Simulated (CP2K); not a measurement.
Two runs for the S L₂,₃ edge of ethylene sulfite. Run A: CP2K XAS_TDP, all-electron GAPW, PBEh(45%), aug-cc-pVDZ, TDA, ZORA, spin–orbit coupling. Run B differs in one setting.

First lines with a strength over 0.0003. A:

| atom | energy (eV) | states | strength, one atom |
| --- | --- | --- | --- |
| S2 (bonded to 3 O) | 166.22 | 2 | 0.0010 |
|  | 166.55 | 1 | 0.0009 |
|  | 167.26 | 1 | 0.0005 |
|  | 167.29 | 1 | 0.0005 |
|  | 167.68 | 1 | 0.0022 |

B:

| atom | energy (eV) | states | strength, one atom |
| --- | --- | --- | --- |
| S2 (bonded to 3 O) | 162.64 | 1 | 0.0005 |
|  | 162.66 | 1 | 0.0004 |
|  | 162.97 | 1 | 0.0008 |
|  | 163.70 | 1 | 0.0004 |
|  | 163.74 | 1 | 0.0004 |

Question: Which was it: GW2X switched on, the functional, the basis?

The functional (functional from PBEh(45%) to PBE0; the lines alone don't name the new value). A functional moves all lines by electronvolts and changes their spacings and strengths. The lowest line over the strength cut lies at 162.64 eV, against 166.22 eV (PBEh(45%), aug-cc-pVDZ).

Measured cost of the runs behind these results (CP2K, core-level spectrum, C2H4O3S, 10 atoms, basis aug-cc-pVDZ), all on 2 threads of Arm Neoverse V1, shared host:

| level | wall time |
| --- | --- |
| PBEh(45%), all-electron | 83 s |
| PBE0, all-electron | 73 s |

[Hosts, paths, dates, database ids (printed as entryN), source tags and the programs' standing remarks are cut or masked in the printed files.]
